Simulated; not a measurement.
Records of electronic-structure calculations.

### A hypothetical structure for YSi2Mo2

It takes space group I4/mmm (No. 139, tetragonal). Conventional cell: a = 3.930 Å, b = 3.930 Å, c = 11.115 Å, α = 90.00°, β = 90.00°, γ = 90.00°. Mo has 4 Si at 2.53 Å and 4 Mo at 2.78 Å nearest. Nearest to Y lie 8 Si at 3.02 Å. Si has 1 Si at 2.38 Å and 4 Mo at 2.53 Å and 4 Y at 3.02 Å nearest. Farther neighbours are not listed.

```yaml
method: DFT, PBEsol, plane-wave PAW, default files, scalar-relativistic, no spin, cell and ions relaxed at zero pressure
program: unnamed code
settings: cutoff 420 eV, 9×9×9 k-mesh, Fermi-Dirac occupations, smearing width 0.05 eV
cost: 1 run, 14 s in all on 4 threads of AMD EPYC 9R14 (Zen 4), shared host (the runs of this entry)
notes: The runs have no spin, and magnetism wasn’t tested.
space_group_relaxed: I4/mmm
conventional_cell: a = 3.930, b = 3.930, c = 11.115 Å; α = 90.0°, β = 90.0°, γ = 90.0°
volume_per_atom: 17.16 Å³ (guess 18.28)
```

YSi2Mo2 relaxes to I4/mmm with a = 3.930, b = 3.930 and c = 11.115 Å. The guessed volume was 6 % too large.

[Logs are printed without paths, hosts, clocks, repeated set-up lines and the standing remarks that a program may print on its own settings, such as how far it seeks lower states.]

[Hosts, paths, dates, database ids (printed as entryN), source tags and the programs' standing remarks are cut or masked in the printed files.]
